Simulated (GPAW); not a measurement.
Two runs on GeS (honeycomb monolayer).

The cell holds 2 atoms: 1 Ge and 1 S. Its edges and angles: a = 3.375 Å, b = 3.375 Å, c = 11.400 Å, α = 90.0°, β = 90.0°, γ = 120.0°. Vacuum lies along c.

```xyz
2
Lattice="3.3747 0.0000 0.0000 -1.6874 2.9226 0.0000 0.0000 0.0000 11.4000" Properties=species:S:1:pos:R:3
Ge    0.0000    1.9484    5.0173
S     1.6874    0.9742    6.3827
```

The structure was relaxed with LDA. The runs that relaxed it are not among those shown.

The first (GPAW, one-shot HSE06 on LDA, PAW, 12×12×1 mesh, static) moved the gap on the mesh from 2.48 eV to 3.38 eV.

What gap does the second give (GPAW, one-shot Hartree-Fock on LDA, PAW, 12×12×1 mesh, static)?

8.62 eV, that is +5.24 eV from the first. Without screening, exchange opens the gap far too much.

Measured cost of this study's runs, whether or not they are used above (GPAW, GeS, 2 atoms, k-mesh 12×12×1, cutoff 450 eV), all on 4 MPI ranks of Arm Neoverse V1, shared host:

| run | level | wall time |
| --- | --- | --- |
| SCF | LDA | 5.6 s |
| hybrid levels | HSE06 on LDA | 5.2 s |
| hybrid levels | Hartree-Fock on LDA | 6.9 s |

Each time is that of one step. Some steps read the files of earlier runs, which need not all be listed here.

[Paths, hosts, dates, memory and timing lines, banners, echoed tables and standing remarks are left out of the program output.]

[Logs are printed without paths, hosts, clocks, repeated set-up lines and the standing remarks that a program may print on its own settings, such as how far it seeks lower states.]

[Runs of the session that timed out or met a known fault of the program may be left out.]

[Hosts, paths, dates, database ids (printed as entryN), source tags and the programs' standing remarks are cut or masked in the printed files.]
